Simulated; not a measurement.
# Thickness series of a TaC/AlN/ZrN junction, part 3 of 6

How fast does the current through TaC/AlN/ZrN fall with each added layer? The lower electrode is TaC rock salt(111), the upper one ZrN rock salt(111); the barrier is AlN wurtzite(0001) (whole bilayers). In the first transport cell, after relaxation, the nearest pair of electrode and barrier is C–N at 3.13 Å, at a slant, too long for a bond, at the lower face and N–Al at 1.92 Å, along the normal, at the upper one. A gap without bonds adds to the barrier. All share a net of side 3.149 Å, which strains the lower electrode by -0.6 %, the upper one by -3.2 % and the barrier by +0.6 %, against typed lattice constants near PBE's. The first steps treat the bulk electrodes alone.

PBE DFT, plane waves, PAW files (the session's first sound run).

So far. Step 4 (Relaxing the interfaces): The largest force component on a free atom ends at 0.022 eV/Å. At one or more of this run's solves the program warned of density in the dipole ramp over its bound, where dipole, forces and levels can be off.

**5. The open system: T(E)**

This step: PBE DFT, plane waves, PAW files; ballistic transmission by layer matching between semi-infinite leads.

System of this step: TaC/AlN/ZrN. The cell holds 38 atoms: 8 C, 7 Ta, 12 N, 4 Al and 7 Zr. Its edges and angles: a = 3.149 Å, b = 3.149 Å, c = 62.861 Å, α = 90.0°, β = 90.0°, γ = 120.0°. Regions: left electrode, 15 atoms (8 C and 7 Ta); barrier, 8 atoms (4 N and 4 Al); right electrode, 15 atoms (8 N and 7 Zr). Vacuum lies along c.

The relaxed core is set between ideal electrode layers (this cell holds 8 atomic planes between the electrodes; where that differs from the relaxed slab, whole periods were copied in or cut out without a new relaxation), which the solver continues as semi-infinite leads. A wide energy window on a coarse mesh (12×12) shows where the Fermi level lies against the barrier's bands; the projected density of states shows how far the metals' states reach in.

input.yaml reads:

```yaml
crystal:
  lattice:
    - [3.149, 0.0, 0.0]
    - [-1.5745, 2.7271139965, 0.0]
    - [0.0, 0.0, 62.860740842]
  atoms:
    - { symbol: C, position: [0.66666667, 0.33333333, 0.1113572622] }
    - { symbol: Ta, position: [0.0, 0.0, 0.1319835043] }
    - { symbol: C, position: [0.33333333, 0.66666667, 0.1526097464] }
    - { symbol: Ta, position: [0.66666667, 0.33333333, 0.1732359886] }
    - { symbol: C, position: [0.0, 0.0, 0.1938622307] }
    - { symbol: Ta, position: [0.33333333, 0.66666667, 0.2144884728] }
    - { symbol: C, position: [0.66666667, 0.33333333, 0.2351147149] }
    - { symbol: Ta, position: [0.0, 0.0, 0.2557409571] }
    - { symbol: C, position: [0.33333333, 0.66666667, 0.2763671992] }
    - { symbol: Ta, position: [0.66666667, 0.33333333, 0.2969934413] }
    - { symbol: C, position: [0.0, 0.0, 0.3176196834] }
    - { symbol: Ta, position: [0.33333333, 0.66666667, 0.3382459256] }
    - { symbol: C, position: [0.66666667, 0.33333333, 0.3588721677] }
    - { symbol: Ta, position: [0.0, 0.0, 0.3794984098] }
    - { symbol: C, position: [0.33333333, 0.66666667, 0.3953582279] }
    - { symbol: "N", position: [0.66666667, 0.33333333, 0.4359349806] }
    - { symbol: Al, position: [0.0, 0.0, 0.4405062498] }
    - { symbol: "N", position: [0.0, 0.0, 0.4723174326] }
    - { symbol: Al, position: [0.66666667, 0.33333333, 0.4801667993] }
    - { symbol: "N", position: [0.66666667, 0.33333333, 0.511091445] }
    - { symbol: Al, position: [0.0, 0.0, 0.5198621297] }
    - { symbol: "N", position: [0.0, 0.0, 0.5506332401] }
    - { symbol: Al, position: [0.66666667, 0.33333333, 0.5594988609] }
    - { symbol: "N", position: [0.66666667, 0.33333333, 0.5900508203] }
    - { symbol: Zr, position: [0.0, 0.0, 0.6072281594] }
    - { symbol: "N", position: [0.33333333, 0.66666667, 0.6288754346] }
    - { symbol: Zr, position: [0.66666667, 0.33333333, 0.6505227099] }
    - { symbol: "N", position: [0.0, 0.0, 0.6721699852] }
    - { symbol: Zr, position: [0.33333333, 0.66666667, 0.6938172604] }
    - { symbol: "N", position: [0.66666667, 0.33333333, 0.7154645357] }
    - { symbol: Zr, position: [0.0, 0.0, 0.7371118109] }
    - { symbol: "N", position: [0.33333333, 0.66666667, 0.7587590862] }
    - { symbol: Zr, position: [0.66666667, 0.33333333, 0.7804063615] }
    - { symbol: "N", position: [0.0, 0.0, 0.8020536367] }
    - { symbol: Zr, position: [0.33333333, 0.66666667, 0.823700912] }
    - { symbol: "N", position: [0.66666667, 0.33333333, 0.8453481873] }
    - { symbol: Zr, position: [0.0, 0.0, 0.8669954625] }
    - { symbol: "N", position: [0.33333333, 0.66666667, 0.8886427378] }
kpoints:
  mp_grid: { grid: [12, 12, 1] }
scf:
  occupations: { method: fermi_dirac, width: 0.1 }
  max_iter: 150
hamiltonian:
  xc: pbe
output:
  transmission:
    kmesh: [12, 12]
    e_range: [-3, 3]
    de: 0.1
    leads: [[6, 8], [30, 32]]
  dos: { projected: true, e_range: [-6, 5], de: 0.05 }
  write_potential: true
  write_density: true
  volumetric_format: npy
  elf: true
```

Command:

```console
$ dft run input.yaml --threads 4 --pin off --max-ram 10240MiB --backend cpu --events-out ev --progress --plain --runs-dir out
```

Numbers of over 12 decimals in the logs are rounded to 6 here.

Log:

```text
[...]
Crystal: 38 atoms, lattice volume = 539.828 Å³
Basis set: ecut = 420 eV, 10459 PW (Γ)
Bands: 178, of which v1, the nominal top of the filled ones, is band 140 counted from 1 (139 counted from 0)
Symmetry: 6 space group operations
[...]
k-points: 19 of 144 (time reversal used)
[...]
SCF iter   1: F=—  HF=-107612.689496 eV  |F-HF|=—  |Δ(HF+E_count)|=         —  Δρ=1.95e-2  dr2=5.03e2  ethr=1.77e-3  ⟨swp⟩=7.2  Hψ=15379  notcnv=0  defer=72
[...]
SCF iter  13: F=-107611.282129 eV  HF=-107611.282129 eV  |F-HF|=4.25e-8  |Δ(HF+E_count)|=   1.20e-7  Δρ=1.80e-6  dr2=5.25e-8  ethr=3.58e-11  ⟨swp⟩=14.3  Hψ=12074  notcnv=0
SCF 1 converged in 13 iterations: F = -107611.282129 eV  dr2 = 5.25e-8
[...]
transmission: 119 of 1178 steps passed
transmission: 237 of 1178 steps passed
[...]
transmission: 1178 of 1178 steps passed
WARN: The output density's exchange-correlation potential varies sharply where the density is thin. Do not read a vacuum level from v_tot or v_xc, or from such a field of the output density. On a cell that repeats whose density bears no net charge and no dipole along the vacuum's axis use v_es (v_loc + v_h of the components); under efield.dipole_correction with no amplitude use v_es + v_field, which holds any externa [...]
SCF converged after 13 iterations
Free energy (F): -107611.282129 eV
[...]
Internal energy: -107610.821338 eV  (E = F + TS)
E sigma→0 (E₀):  -107611.051734 eV
Entropy (-TS):   -0.460791 eV (-12.126 meV/atom)
Fermi energy:    10.826102 eV
[...]
--- Band table (eV; the first three rows and the last of 19) ---
  k-point 0: bands = [... 136 lower, 10.5395, 10.5395, 10.7595, 10.8662, 10.9218, 10.9218, 11.1272, 11.1272, ... 34 higher]
  k-point 1: bands = [... 136 lower, 10.5550, 10.6921, 10.7729, 10.8963, 10.9818, 11.0540, 11.1915, 11.2522, ... 34 higher]
  k-point 2: bands = [... 136 lower, 10.5213, 10.5311, 10.6260, 10.8456, 10.9814, 11.0893, 11.1746, 11.2903, ... 34 higher]
  k-point 18: bands = [... 136 lower, 11.7097, 11.7247, 11.7254, 11.7625, 11.7729, 11.7776, 11.9877, 12.1956, ... 34 higher]
--- Transmission ---
  basis      : 73 plane waves across, 62 finite elements along
  points     : 19, standing for a mesh of 12 x 12
  energies   : 61 from -3.000000 to 3.000000 eV about the Fermi level, 0.100000 eV apart; the leads are filled to 0.000000 eV, and channels, transmission and decay are at 0.000000 eV
  crystal 0  : Ta1C1, at the sites [6, 8], period 2.5932 Å, over 18.15 Å; its Hamiltonian steps by up to 77.2 meV: too much for a lead, lay more layers or, if its atoms are ordered, name the step of that order
    offset         : up to 0.0000 Å between an atom of the period and one for which it stands
    channels       : 1.208333e0 a spin
    conductance    : none, the energies end too early or step too widely for 300 K: set another output.transmission.e_range or a lower de, or, where they end at an eighth of basis.ecutwfc, a higher one
    slowest decay  : 0.2829 /Å at (0.3333, 0.3333)
  crystal 1  : Zr1N1, at the sites [30, 32], period 2.7215 Å, over 19.05 Å; its Hamiltonian steps by up to 26.0 meV: too much for a lead, lay more layers or, if its atoms are ordered, name the step of that order
[...]
channels       : 1.333333e0 a spin
[...]
slowest decay  : 0.4106 /Å at (0.3333, 0.3333)
  junction   : crystal 0 to crystal 1, 15.96 to 46.17 Å
    transmission   : 5.999579e-3 a spin
[...]
```

It took 3.4 min on 4 threads of Arm Neoverse V1, shared host; peak memory 3.4 GiB; 13 min of CPU time.

This step gave:

- free energy: -107611.2821 eV
- Fermi energy: 10.83 eV
- level to which the leads are filled: 0 eV from the Fermi level
- transmission at the Fermi level (a spin, zone mean): 0.006000
- channels of the lower lead: 1.208
- channels of the upper lead: 1.333
- potential step in the lower lead: 77.2 meV
- potential step in the upper lead: 26 meV

One spin. The transmission, zone mean by energy, zero at the Fermi level:

```
energy (eV)  transmission, zone mean
      -3.00                   0.0286
      -2.70                  1.8e-13
      -2.40                   2.5e-4
      -2.10                  0.00139
      -1.90                   0.0125
      -1.60                   0.0878
      -1.30                   0.0422
      -1.00                   0.0215
      -0.70                  0.00241
      -0.40                  0.00595
      -0.10                   0.0179
       0.00                  0.00600
       0.10                  0.00658
       0.40                   6.4e-4
       0.70                   3.2e-4
       1.00                   2.0e-4
       1.30                   1.1e-4
       1.60                   6.3e-5
       1.90                   7.0e-5
       2.10                   4.8e-5
       2.40                   7.4e-5
       2.70                   4.4e-5
       3.00                   4.6e-5
```

One spin. Table of open channels, zone mean by energy, zero at the Fermi level:

```
energy (eV)  lower lead  upper lead
      -3.00       0.792       0.167
      -2.80       0.708       0.160
      -2.70       0.667       0.118
      -2.50       0.625       0.188
      -2.40         0.5       0.271
      -2.20       0.375       0.312
      -2.00       0.292       0.396
      -1.90       0.417       0.396
      -1.70       0.542       0.396
      -1.50       0.583       0.646
      -1.40       0.576       0.729
      -1.20       0.854       0.729
      -1.10       0.938       0.729
      -0.90       0.938       0.819
      -0.70        1.05       0.944
      -0.60        1.05       0.944
      -0.40        1.17        1.07
      -0.20        1.21        1.15
      -0.10        1.21        1.29
       0.00        1.21        1.33
       0.10        1.38        1.29
       0.20        1.38        1.33
       0.40        1.38         1.5
       0.60        1.38        1.54
       0.70        1.56         1.5
       0.90        1.68        1.75
       1.10        1.85        1.71
       1.20        1.93        1.79
       1.40        1.89        1.67
       1.50        1.60        1.92
       1.70        1.81        1.62
       1.90        2.10        1.97
       2.00        2.10        1.97
       2.20        2.39        2.10
       2.40        2.39        2.31
       2.50        2.35        2.28
       2.70        2.25        2.16
       2.80        2.10        2.16
       3.00        2.15        1.93
```

Transmission over k1 and k2. At 0.0000 eV from the Fermi level.

Ten even steps from '0' (0.0000) to '9' (0.0525):
```
000220000000
000101000000
121400412100
020000000200
001008800100
000408980400
000100880010
000200000002
100121400412
000000010100
000000002200
000100000100
```
Columns: k1 (b1) from -0.5 to 0.417; rows upwards: k2 (b2) from -0.5 to 0.417.

Open channels of the lower lead over k1 and k2. At 0.0000 eV from the Fermi level.

Values, 12 rows by 12 columns:
```
1.00 1.00 1.00 2.00 2.00 1.00 1.00 1.00 1.00 1.00 1.00 1.00
1.00 1.00 1.00 1.00 1.00 1.00 1.00 1.00 1.00 1.00 0.00 1.00
2.00 2.00 1.00 1.00 1.00 1.00 1.00 1.00 2.00 2.00 1.00 1.00
1.00 2.00 1.00 1.00 2.00 1.00 2.00 1.00 1.00 2.00 1.00 1.00
1.00 1.00 1.00 1.00 1.00 2.00 2.00 1.00 1.00 1.00 1.00 1.00
1.00 1.00 1.00 1.00 2.00 2.00 3.00 2.00 2.00 1.00 1.00 1.00
1.00 1.00 1.00 1.00 1.00 1.00 2.00 2.00 1.00 1.00 1.00 1.00
1.00 1.00 1.00 2.00 1.00 1.00 2.00 1.00 2.00 1.00 1.00 2.00
2.00 1.00 1.00 2.00 2.00 1.00 1.00 1.00 1.00 1.00 1.00 2.00
1.00 1.00 0.00 1.00 1.00 1.00 1.00 1.00 1.00 1.00 1.00 1.00
1.00 1.00 1.00 1.00 1.00 1.00 1.00 1.00 2.00 2.00 1.00 1.00
1.00 1.00 1.00 2.00 1.00 1.00 1.00 1.00 1.00 2.00 1.00 1.00
```
Columns: k1 (b1) from -0.5 to 0.417; rows upwards: k2 (b2) from -0.5 to 0.417.

Open channels of the upper lead over k1 and k2. At 0.0000 eV from the Fermi level.

Values, 12 rows by 12 columns:
```
1.00 1.00 1.00 2.00 2.00 1.00 1.00 1.00 1.00 1.00 1.00 1.00
1.00 1.00 1.00 1.00 2.00 1.00 1.00 1.00 1.00 1.00 0.00 1.00
2.00 2.00 1.00 1.00 2.00 2.00 1.00 1.00 2.00 2.00 1.00 1.00
1.00 2.00 2.00 2.00 1.00 2.00 1.00 2.00 2.00 2.00 1.00 1.00
1.00 1.00 1.00 2.00 2.00 2.00 2.00 2.00 2.00 1.00 1.00 1.00
1.00 1.00 1.00 1.00 1.00 2.00 3.00 2.00 1.00 1.00 1.00 1.00
1.00 1.00 1.00 1.00 2.00 2.00 2.00 2.00 2.00 2.00 1.00 1.00
1.00 1.00 1.00 2.00 2.00 2.00 1.00 2.00 1.00 2.00 2.00 2.00
2.00 1.00 1.00 2.00 2.00 1.00 1.00 2.00 2.00 1.00 1.00 2.00
1.00 1.00 0.00 1.00 1.00 1.00 1.00 1.00 2.00 1.00 1.00 1.00
1.00 1.00 1.00 1.00 1.00 1.00 1.00 1.00 2.00 2.00 1.00 1.00
1.00 1.00 1.00 2.00 1.00 1.00 1.00 1.00 1.00 2.00 1.00 1.00
```
Columns: k1 (b1) from -0.5 to 0.417; rows upwards: k2 (b2) from -0.5 to 0.417.

Projected DOS an atom over height of the atomic layer and energy from the Fermi level. Layers: C Ta C Ta C Ta C Ta C Ta C Ta C Ta C AlN N Al N Al N Al N Zr N Zr N Zr N Zr N Zr N Zr N Zr N; projections on atoms miss part of the total, and the computed bands can run out at the top of the range; a column is the mean of 3 neighbouring layers, the last of those left over.

Ten even steps from '_' (0.00 states/eV) to '@' (3.05 states/eV), each cell a mean:
```
..______..________..______
........______....--..::__
..--::--..____..::--::::__
..--::--..____....--..::__
..--..::..____....--..::__
..::..::______....::....__
......::________........__
__......________........__
__......__________..__..__
....__..__________..____..
::..__..::..______..__..@@
....__..--..____________==
..______..::..__________--
..________..--..________::
..________::--::______..--
::______....::::__________
________....::..__________
........::..............__
::::::----......::..::--__
..++++++........++==++--__
..::::::....::..==--==::__
____________....::::::..__
```
Columns: height of the atomic layer (Å) from 8.3 to 55.9 (not evenly spaced); rows upwards: energy from the Fermi level (eV) from -6 to 5.

ELF in the ca plane at fractional y = 0.000, with atoms of Ta and C and Al and N and Zr within 0.2 Å of it. It is the smooth field of the valence electrons, not physical close to the nuclei.

Ten even steps from '0' (0.02) to '9' (0.86), each cell a mean:
```
84587322215747611100100018975883011000698569
78874113422675333201354214799972125531378999
36531213663123576301588731367741257873125776
12212323786336897301688741012111367874101221
24312223775224787301688731134421367874112443
58752113542343355201577522589962146762247898
87786212214877412101220016888983112100489899
71288421116506611100000018951684000000698248
```
Columns run along c (16.0 Å, from fractional 0.31 to 0.57 of the cell), rows up along a (3.1 Å). Atoms in or near the plane, at fractional coordinates: C at (0.32, 0.00), Ta at (0.38, 0.00), Al at (0.44, 0.00), N at (0.47, 0.00), Al at (0.52, 0.00), N at (0.55, 0.00).

Electrostatic potential energy in the ca plane at fractional y = 0.000, with atoms of Ta and C and Al and N and Zr within 0.2 Å of it. With pseudopotentials it is smooth inside the atoms' cores, unlike the true potential.

Values in eV, 5 rows by 16 columns, each cell a mean:
```
-22   1  10  -1 -39  -4  15   4  -1   2 -19  12   2  -1  -2 -16
  7   2   3   8  -2   9  15  12   7  13   8  11  10   6  12   7
  7  -2  -2   9   9  11  15  14  12  13   5   9  13  12  12   4
  4   4   6   6 -12   6  15  10   2  11   6  12   8   1  10   5
-33  -2  11  -4 -46  -8  14   2   2  -3 -31  12   1   1  -9 -26
```
Columns run along c (16.0 Å, from fractional 0.31 to 0.57 of the cell; values clipped at the 3rd and 97th percentile), rows up along a (3.1 Å). Atoms in or near the plane, at fractional coordinates: C at (0.32, 0.00), Ta at (0.38, 0.00), Al at (0.44, 0.00), N at (0.47, 0.00), Al at (0.52, 0.00), N at (0.55, 0.00).

Valence density in the ca plane at fractional y = 0.000, with atoms of Ta and C and Al and N and Zr within 0.2 Å of it. It is the smooth field of the valence electrons, not physical close to the nuclei.

Values in e/Å³, 5 rows by 16 columns, each cell a mean:
```
0.0 0.0 0.0 0.0 0.0 0.0 0.1 1.0 3.6 0.6 0.2 0.7 1.3 0.4 0.2 1.8
0.0 0.0 0.0 0.0 0.0 0.0 0.1 0.4 0.7 0.4 0.4 0.4 0.4 0.5 0.4 0.5
0.0 0.0 0.0 0.0 0.0 0.0 0.2 0.4 0.3 0.5 0.6 0.5 0.3 0.7 0.5 0.4
0.0 0.0 0.0 0.0 0.0 0.0 0.1 0.5 1.4 0.4 0.3 0.5 0.6 0.4 0.3 0.7
0.0 0.0 0.0 0.0 0.0 0.0 0.1 1.3 4.0 0.8 0.2 0.8 1.5 0.4 0.2 2.2
```
Columns run along c (16.0 Å, from fractional 0.00 to 0.25 of the cell), rows up along a (3.1 Å). Atoms in or near the plane, at fractional coordinates: Ta at (0.13, 0.00), C at (0.19, 0.00).

At the Fermi level the transmission is 0.0060, as a zone mean for one spin on this coarse mesh. At the Fermi level the layers of this cell's barrier hold from 0.0053 to 0.93 states an eV and atom. In the worse lead the potential repeats within 77 meV, which the program flags as too much for a lead, so G carries that doubt.

[end of part 3 of 6]

[Logs are printed without paths, hosts, clocks, repeated set-up lines and the standing remarks that a program may print on its own settings, such as how far it seeks lower states.]

[Hosts, paths, dates, database ids (printed as entryN), source tags and the programs' standing remarks are cut or masked in the printed files.]
